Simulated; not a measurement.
Records of electronic-structure calculations.

```xyz
6
Lattice="3.052 3.052 0.000 -3.035 3.035 0.000 3.044 0.008 9.167" Properties=species:S:1:pos:R:3 pbc="T T T" subject="Lattice dynamics of (GaSb)1(InAs)2 [001] superlattice, started as zinc blende" method="DFT PBEsol, scalar-relativistic, plane waves, PAW" program="unnamed code" settings_of_one_run="cutoff 420 eV, 8×8×8 k-mesh, Gaussian occupations, smearing width 0.01 eV" cost="4 runs, 10 min in all on 8 threads of Arm Neoverse V2, shared host (the runs of this entry)" notes="The structure was built from a prototype and need not be the compound’s stable phase. The program’s warnings: symmetry narrowed by fft grid. Spin-orbit coupling is left out, which can matter for the heavy elements here. The starting cell was built on a prototype and not taken from a measurement, so the phase need not exist. These are harmonic frequencies at zero temperature: anharmonic shifts, linewidths and thermal expansion are left out." space_group_after_relaxation_within_0p01_a="Imm2" volume_per_atom="28.3 Å³" gap_on_the_k_mesh="0.0591 eV" highest_optical_mode_at_the_zone_centre_no_lo_to_term="227 cm⁻¹" lowest_optical_zone_centre_mode="41.9 cm⁻¹" imaginary_modes_at_gamma_the_only_wavevector_solved="none"
As    1.534    4.570    4.650
As    1.526    1.526    7.707
Ga    0.000    0.000   -0.134
In    0.008    3.044    3.136
In    3.052    3.052    6.181
Sb    1.526    1.526    1.377
```

[Logs are printed without paths, hosts, clocks, repeated set-up lines and the standing remarks that a program may print on its own settings, such as how far it seeks lower states.]

[Hosts, paths, dates, database ids (printed as entryN), source tags and the programs' standing remarks are cut or masked in the printed files.]
